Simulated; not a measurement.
# LiSc (hypothetical, Pm-3m): thermal expansion from first principles, part 2 of 3

How much does LiSc (hypothetical) expand with temperature? The crystal structure is hypothetical: it was made by swapping elements on a known structure type.

DFT PBEsol, scalar-relativistic, plane waves, PAW.

So far. Step 2 (A first coarse run): The start is under 11 GPa at this level and looks like a metal on this mesh.

**5. Tight relaxation**

The relaxation is repeated with tighter thresholds on force and stress, since phonons are sensitive to what is left; a change of mesh or smearing in the input moves the cell too.

File input.yaml:

```yaml
crystal:
  lattice:
    - [3.451598733, 0.0, 0.0]
    - [0.0, 3.451598733, 0.0]
    - [0.0, 0.0, 3.451598733]
  atoms:
    - { symbol: Sc, position: [0.5, 0.5, 0.5] }
    - { symbol: Li, position: [0.0, 0.0, 0.0] }
kpoints:
  mp_grid: { grid: [12, 12, 12] }
hamiltonian:
  xc: pbesol
scf:
  occupations: { method: methfessel_paxton, width: 0.2 }
output:
  forces: true
  stress: true
  eigenvalues: true
relax:
  adjacent_minimum: "off"
  f_tol: 0.001
  max_steps: 60
  cell: { stress_tol: 0.01 }
```

Started as:

```bash
dft run input.yaml --threads 4 --pin off --max-ram 8192MiB --backend cpu --events-out ev --progress --plain --runs-dir out
```

Numbers of over 12 decimals in the logs are rounded to 6 here.

What it wrote:

```text
[...]
Crystal: 2 atoms, lattice volume = 41.121 Å³
Basis set: ecut = 420 eV, 799 PW (Γ), exchange–correlation on 48×48×48 points (8 copies of the dense FFT grid, shifted against one another)
Bands: 11, of which v1, the nominal top of the filled ones, is band 7 counted from 1 (6 counted from 0)
Symmetry: 48 space group operations
[...]
k-points: 84 of 1728
[...]
k-point 83: bands = [... 3 lower, -22.3265, -22.3265, 5.3889, 5.3889, 5.3889, 9.4101, 9.4101, 10.5348]
--- Relaxed structure (2 steps of the walk, 2 accepted, 1 SCFs on fresh bases) ---
[...]
cell:  # Å, volume = 41.0825 Å³
    - [3.450528, 0, 0]
    - [0, 3.450528, 0.0]
    - [0, 0.0, 3.450528]
  atoms:
    - { symbol: Sc, position: [0.5, 0.5, 0.5] }
    - { symbol: Li, position: [0, 0, 0] }
[key lines of the parts left out:]
SCF converged after 5 iterations
Free energy (F): -2313.903605 eV
Fermi energy:    6.122663 eV
P = ⅓ Tr σ = 0.0095 GPa (0.095 kbar)
```

Run time: 2.1 s. Hardware: 4 threads of Arm Neoverse V1, shared host; peak memory 0.36 GiB.

Little changed from the start: no atom moved by 0.005 Å and no cell edge by 0.1 %.

Numbers from this step:

```yaml
pressure: 0.009522 GPa
volume_per_atom: 20.54 Å³
```

The residual pressure is 0.0095 GPa, small enough for phonons.

**6. The quasi-harmonic study, pressure 0 GPa, q-mesh 2×2×2**

Thermal expansion follows from how the free energy of the vibrations (and of the electrons in a metal) changes with strain, so the program makes strained cells, their phonons and a fit in one run.

input.yaml, the sections that differ from step 5:

```yaml
crystal:
  lattice:
    - [3.4505282077, 0.0, 0.0]
    - [0.0, 3.4505282077, 0.0]
    - [0.0, 0.0, 3.4505282077]
  atoms:
    - { symbol: Sc, position: [0.5, 0.5, 0.5] }
    - { symbol: Li, position: [0.0, 0.0, 0.0] }
output:
  eigenvalues: true
phonons:
  method: dfpt
  qmesh: [2, 2, 2]
  temperatures: { t_max: 650.0, t_step: 50 }
  thermal_expansion: {}
# kpoints, hamiltonian, scf: as in step 5
# relax: removed
```

What it wrote:

```text
[...]
Crystal: 2 atoms, lattice volume = 41.082 Å³
Basis set: ecut = 487.2 eV, 1021 PW (Γ), exchange–correlation on 50×50×50 points (8 copies of the dense FFT grid, shifted against one another)
Bands: 11, of which v1, the nominal top of the filled ones, is band 7 counted from 1 (6 counted from 0)
Symmetry: 48 space group operations
[...]
k-points: 84 of 1728
[...]
SCF iter   1: F=—  HF=-2313.906738 eV  |F-HF|=—  |Δ(HF+E_count)|=         —  Δρ=3.98e-3  dr2=6.86e-3  ethr=1.77e-3  ⟨swp⟩=4.0  Hψ=4172  notcnv=0
[...]
SCF iter   7: F=-2313.904045 eV  HF=-2313.904045 eV  |F-HF|=9.09e-13  |Δ(HF+E_count)|=  5.69e-10  S|Δr|=    0.00e0  Δρ=1.45e-7  dr2=3.84e-12  ethr=1.00e-12  ⟨swp⟩=4.0  Hψ=4032  notcnv=0
SCF 1 converged in 7 iterations: F = -2313.904045 eV  dr2 = 3.84e-12
[...]
relax step   1: F+E_penalty+E_count = -2313.90404467 eV  Δ(F+E_penalty+E_count) = +0.000e0 eV  max|allowed force component| = 7.162e-29 eV/Å  Δτ_max = 0.0000 Å  (7 SCF iters, accepted)
SCF converged after 7 iterations
[...]
Free energy (F): -2313.904045 eV
[...]
Internal energy: -2313.902922 eV  (E = F + TS)
E sigma→0 (E₀):  -2313.903764 eV
Entropy (-TS):   -0.001122 eV (-0.561 meV/atom)
Fermi energy:    6.122601 eV
[...]
--- Stress (GPa, compression-positive) ---
        0.009458       0.000000       0.000000
        0.000000       0.009458       0.000000
        0.000000       0.000000       0.009458
  P = ⅓ Tr σ = 0.0095 GPa (0.095 kbar)
--- Band table (eV; the first three rows and the last of 84) ---
  k-point 0: bands = [... 3 lower, -22.2317, -22.2317, 1.5435, 6.1104, 6.1104, 8.7235, 8.7235, 8.7235]
  k-point 1: bands = [... 3 lower, -22.2310, -22.2310, 1.6288, 6.1118, 6.1388, 8.6122, 8.6122, 8.7302]
  k-point 2: bands = [... 3 lower, -22.2290, -22.2290, 1.8776, 6.0914, 6.2183, 8.3470, 8.3470, 8.7483]
  k-point 83: bands = [... 3 lower, -22.3265, -22.3265, 5.3889, 5.3889, 5.3889, 9.4100, 9.4100, 10.5347]
── thermal expansion: 3 new cells, 3 in all ──
thermal expansion: relaxation of cell 2
thermal expansion: relaxation of cell 3
── thermal expansion: 2 new cells, 5 in all ──
thermal expansion: relaxation of cell 4
thermal expansion: lower-state search of cell 4
thermal expansion: electrons of cell 4
thermal expansion: phonons of cell 4
thermal expansion: relaxation of cell 5
thermal expansion: electrons of cell 1
thermal expansion: electrons of cell 2
thermal expansion: electrons of cell 3
thermal expansion: electrons of cell 5
thermal expansion: phonons of cell 5
── thermal expansion: 5 new cells, 10 in all ──
thermal expansion: relaxation of cell 6
thermal expansion: relaxation of cell 7
thermal expansion: relaxation of cell 8
thermal expansion: relaxation of cell 9
thermal expansion: relaxation of cell 10
thermal expansion: electrons of cell 6
thermal expansion: electrons of cell 7
thermal expansion: electrons of cell 8
thermal expansion: electrons of cell 9
thermal expansion: electrons of cell 10
thermal expansion: phonons of cell 6
thermal expansion: phonons of cell 7
--- Relaxed structure (1 steps of the walk, 1 accepted, 0 SCFs on fresh bases) ---
  F+E_penalty+E_count = -2313.90404467 eV   max|allowed force component| = 7.162e-29 eV/Å
  atoms:
    - { symbol: Sc, position: [0.500000, 0.500000, 0.500000] }
    - { symbol: Li, position: [0.0, 0.0, 0.0] }
--- Thermal expansion: 10 cells in 3 rounds, 0 GPa ---
  no lower state was reached at cell 4; its state was not examined: fill_not_monotonic
  without vibrations: a 3.45144, b 3.45144, c 3.45144 Å, V 41.1152 Å³, B 37.69 GPa
  at 0 K: a 3.46153, b 3.46153, c 3.46153 Å, V 41.4766 Å³, B 36.72 GPa
  zero-point expansion: a +0.292, b +0.292, c +0.292, V +0.879 %
      T/K        a/Å        b/Å        c/Å       V/Å³ | expansion of a, b, c, V (1e-6/K)   | that of V in the mean from 25 °C | C_P, C_V (J/mol K of the cell) | B_T, B_S (GPa)
     0.00    3.46153    3.46153    3.46153    41.4766 |    0.00    0.00    0.00    0.00 |   36.05 |     0.000     0.000 |    36.72    36.72
   100.00    3.46320    3.46320    3.46320    41.5366 |   10.40   10.40   10.40   31.21 |   47.02 |    26.179    26.090 |    36.37    36.49
   200.00    3.46797    3.46797    3.46797    41.7087 |   16.30   16.30   16.30   48.90 |   53.10 |    41.461    41.034 |    35.54    35.91
   298.15    3.47402    3.47402    3.47402    41.9273 |   18.93   18.93   18.93   56.79 |       - |    47.505    46.665 |    34.59    35.21
   350.00    3.47752    3.47752    3.47752    42.0541 |   19.88   19.88   19.88   59.65 |   58.35 |    49.373    48.299 |    34.06    34.81
   450.00    3.48472    3.48472    3.48472    42.3158 |   21.44   21.44   21.44   64.31 |   61.03 |    51.961    50.397 |    32.99    34.02
   550.00    3.49245    3.49245    3.49245    42.5980 |   22.88   22.88   22.88   68.64 |   63.53 |    53.968    51.848 |    31.89    33.19
   650.00    3.50070    3.50070    3.50070    42.9009 |   24.36   24.36   24.36   73.08 |   66.00 |    55.769    53.012 |    30.73    32.33
  the static fit leaves 0.000 meV an atom of the energies and, of the stresses, 0.000 GPa of each cell's largest along a strain (root mean squares over the cells), whose Pulay part it has at -0.005 GPa
  vibrations' free energy: its fit passes through its cells
  the electrons' free energy at temperature is in it; its fit leaves 0.0009 meV an atom at the most
  free energies summed between the sampled wave vectors
  estimated error of the fitted expansion in any direction: up to 0.050e-6/K, at 650 K, with few degrees of freedom (an estimate, not a bound: it was exceeded on models of known expansion)
  by sums over the sampled wave vectors an expansion of the volume parts by up to 3.56e-6/K
  by a static energy of one degree less an expansion of the volume parts by up to 0.03e-6/K
  the FFT grids of the static calculations differ: 25 × 25 × 25, 27 × 27 × 27
```

Run time: 4.5 min. Hardware: 4 threads; peak memory 0.85 GiB.

This step gave:

* pressure: 0.009458 GPa
* volume expansion coefficient at 298 K: 56.79 1e-6/K
* C_P at 298 K: 23.75 J/mol-atom/K
* entropy at 298 K: 30.35 J/mol-atom/K
* isothermal bulk modulus at 298 K: 34.59 GPa
* Grüneisen parameter at 298 K: 1.063
* volume at 298 K: 20.96 Å³/atom
* principal linear expansion coefficients at 298 K: 18.93, 18.93, 18.93 1e-6/K

Strained cells of the study; zero-point energy where phonons were solved; the pressures are stresses at a fixed cutoff and can carry an offset from the finite basis. Expansion cells, by row:

| cell | \|a\| (Å) | \|b\| (Å) | \|c\| (Å) | V (Å³/atom) | E - E_lowest (meV/atom) | pressure, compression positive (GPa) | gap (eV) | zero-point energy (meV/atom) |
| --- | --- | --- | --- | --- | --- | --- | --- | --- |
| 1 | 3.451 | 3.451 | 3.451 | 20.54 | 0 | 0.004 | - | - |
| 2 | 3.478 | 3.478 | 3.478 | 21.04 | 1.339 | -0.861 | - | - |
| 3 | 3.423 | 3.423 | 3.423 | 20.06 | 1.432 | 0.948 | - | - |
| 4 | 3.451 | 3.451 | 3.451 | 20.55 | 0 | -0.011 | - | 41.14 |
| 5 | 3.468 | 3.468 | 3.468 | 20.86 | 0.549 | -0.561 | - | 40.51 |
| 6 | 3.494 | 3.494 | 3.494 | 21.33 | 3.345 | -1.33 | - | 39.56 |
| 7 | 3.516 | 3.516 | 3.516 | 21.73 | 7.43 | -1.922 | - | 38.77 |
| 8 | 3.417 | 3.417 | 3.417 | 19.94 | 2.182 | 1.182 | - | - |
| 9 | 3.434 | 3.434 | 3.434 | 20.24 | 0.536 | 0.57 | - | - |
| 10 | 3.544 | 3.544 | 3.544 | 22.26 | 14.89 | -2.62 | - | - |

Quasi-harmonic; a, b, c are the run's own cell vectors. Expansion, by row:

| T (K) | a (Å) | b (Å) | c (Å) | alpha (deg) | beta (deg) | gamma (deg) | cell volume (Å³/cell) | alpha_a (1e-6/K) | alpha_b (1e-6/K) | alpha_c (1e-6/K) | alpha_V (1e-6/K) | C_P (J/mol-atom/K) | C_V (J/mol-atom/K) | S (J/mol-atom/K) | B_T (GPa) | B_S (GPa) | Grueneisen | extrapolation | fit error (1e-6/K) |
| --- | --- | --- | --- | --- | --- | --- | --- | --- | --- | --- | --- | --- | --- | --- | --- | --- | --- | --- | --- |
| 0 | 3.462 | 3.462 | 3.462 | 90 | 90 | 90 | 41.48 | 0 | 0 | 0 | 0 | 0 | 0 | 0 | 36.72 | 36.72 | - | 0 | 0 |
| 50 | 3.462 | 3.462 | 3.462 | 90 | 90 | 90 | 41.49 | 5.05 | 5.05 | 5.05 | 15.14 | 6.222 | 6.217 | 3.034 | 36.64 | 36.68 | 1.114 | 0 | 0 |
| 100 | 3.463 | 3.463 | 3.463 | 90 | 90 | 90 | 41.54 | 10.4 | 10.4 | 10.4 | 31.21 | 13.09 | 13.04 | 9.6 | 36.37 | 36.49 | 1.088 | 0 | 0.01 |
| 150 | 3.465 | 3.465 | 3.465 | 90 | 90 | 90 | 41.61 | 14 | 14 | 14 | 42 | 17.81 | 17.69 | 15.87 | 35.98 | 36.23 | 1.071 | 0 | 0.01 |
| 200 | 3.468 | 3.468 | 3.468 | 90 | 90 | 90 | 41.71 | 16.3 | 16.3 | 16.3 | 48.9 | 20.73 | 20.52 | 21.43 | 35.54 | 35.91 | 1.064 | 0 | 0.01 |
| 250 | 3.471 | 3.471 | 3.471 | 90 | 90 | 90 | 41.82 | 17.84 | 17.84 | 17.84 | 53.51 | 22.56 | 22.25 | 26.26 | 35.07 | 35.56 | 1.062 | 0 | 0.01 |
| 298.1 | 3.474 | 3.474 | 3.474 | 90 | 90 | 90 | 41.93 | 18.93 | 18.93 | 18.93 | 56.79 | 23.75 | 23.33 | 30.35 | 34.59 | 35.21 | 1.063 | 0 | 0.02 |
| 300 | 3.474 | 3.474 | 3.474 | 90 | 90 | 90 | 41.93 | 18.97 | 18.97 | 18.97 | 56.9 | 23.79 | 23.37 | 30.49 | 34.57 | 35.2 | 1.063 | 0 | 0.02 |
| 350 | 3.478 | 3.478 | 3.478 | 90 | 90 | 90 | 42.05 | 19.88 | 19.88 | 19.88 | 59.65 | 24.69 | 24.15 | 34.23 | 34.06 | 34.81 | 1.065 | 0 | 0.02 |
| 400 | 3.481 | 3.481 | 3.481 | 90 | 90 | 90 | 42.18 | 20.69 | 20.69 | 20.69 | 62.06 | 25.39 | 24.73 | 37.58 | 33.53 | 34.42 | 1.069 | 0 | 0.02 |
| 450 | 3.485 | 3.485 | 3.485 | 90 | 90 | 90 | 42.32 | 21.44 | 21.44 | 21.44 | 64.31 | 25.98 | 25.2 | 40.6 | 32.99 | 34.02 | 1.073 | 0 | 0.02 |
| 500 | 3.489 | 3.489 | 3.489 | 90 | 90 | 90 | 42.45 | 22.16 | 22.16 | 22.16 | 66.48 | 26.5 | 25.59 | 43.37 | 32.45 | 33.61 | 1.078 | 0 | 0.02 |
| 550 | 3.492 | 3.492 | 3.492 | 90 | 90 | 90 | 42.6 | 22.88 | 22.88 | 22.88 | 68.64 | 26.98 | 25.92 | 45.91 | 31.89 | 33.19 | 1.083 | 0 | 0.03 |
| 600 | 3.497 | 3.497 | 3.497 | 90 | 90 | 90 | 42.75 | 23.61 | 23.61 | 23.61 | 70.83 | 27.44 | 26.23 | 48.28 | 31.31 | 32.76 | 1.089 | 0 | 0.03 |
| 650 | 3.501 | 3.501 | 3.501 | 90 | 90 | 90 | 42.9 | 24.36 | 24.36 | 24.36 | 73.08 | 27.88 | 26.51 | 50.49 | 30.73 | 32.33 | 1.095 | 0 | 0.05 |

Expansion coefficient against temperature; values in 1e-6/K:

| temperature (K) | volume | principal 1 |
| --- | --- | --- |
| 0 | 0 | 0 |
| 50 | 15.1 | 5.05 |
| 100 | 31.2 | 10.4 |
| 150 | 42 | 14 |
| 200 | 48.9 | 16.3 |
| 250 | 53.5 | 17.8 |
| 298 | 56.8 | 18.9 |
| 300 | 56.9 | 19.0 |
| 350 | 59.6 | 19.9 |
| 400 | 62.1 | 20.7 |
| 450 | 64.3 | 21.4 |
| 500 | 66.5 | 22.2 |
| 550 | 68.6 | 22.9 |
| 600 | 70.8 | 23.6 |
| 650 | 73.1 | 24.4 |

At 298 K the volume expansion is 56.8 × 10⁻⁶/K and B_T is 34.6 GPa. The q-mesh is coarse, so this is a first estimate. The program raised the cutoff to 487.2 eV by itself: with no cutoff typed, the study takes about 1.16 times the default for its relaxations and scales it with the volume for the phonons.

(Part 2 of 3 ends here.)

[Logs are printed without paths, hosts, clocks, repeated set-up lines and the standing remarks that a program may print on its own settings, such as how far it seeks lower states.]

[Hosts, paths, dates, database ids (printed as entryN), source tags and the programs' standing remarks are cut or masked in the printed files.]

[A step with changed settings may run another functional than the one named; its input shows which.]
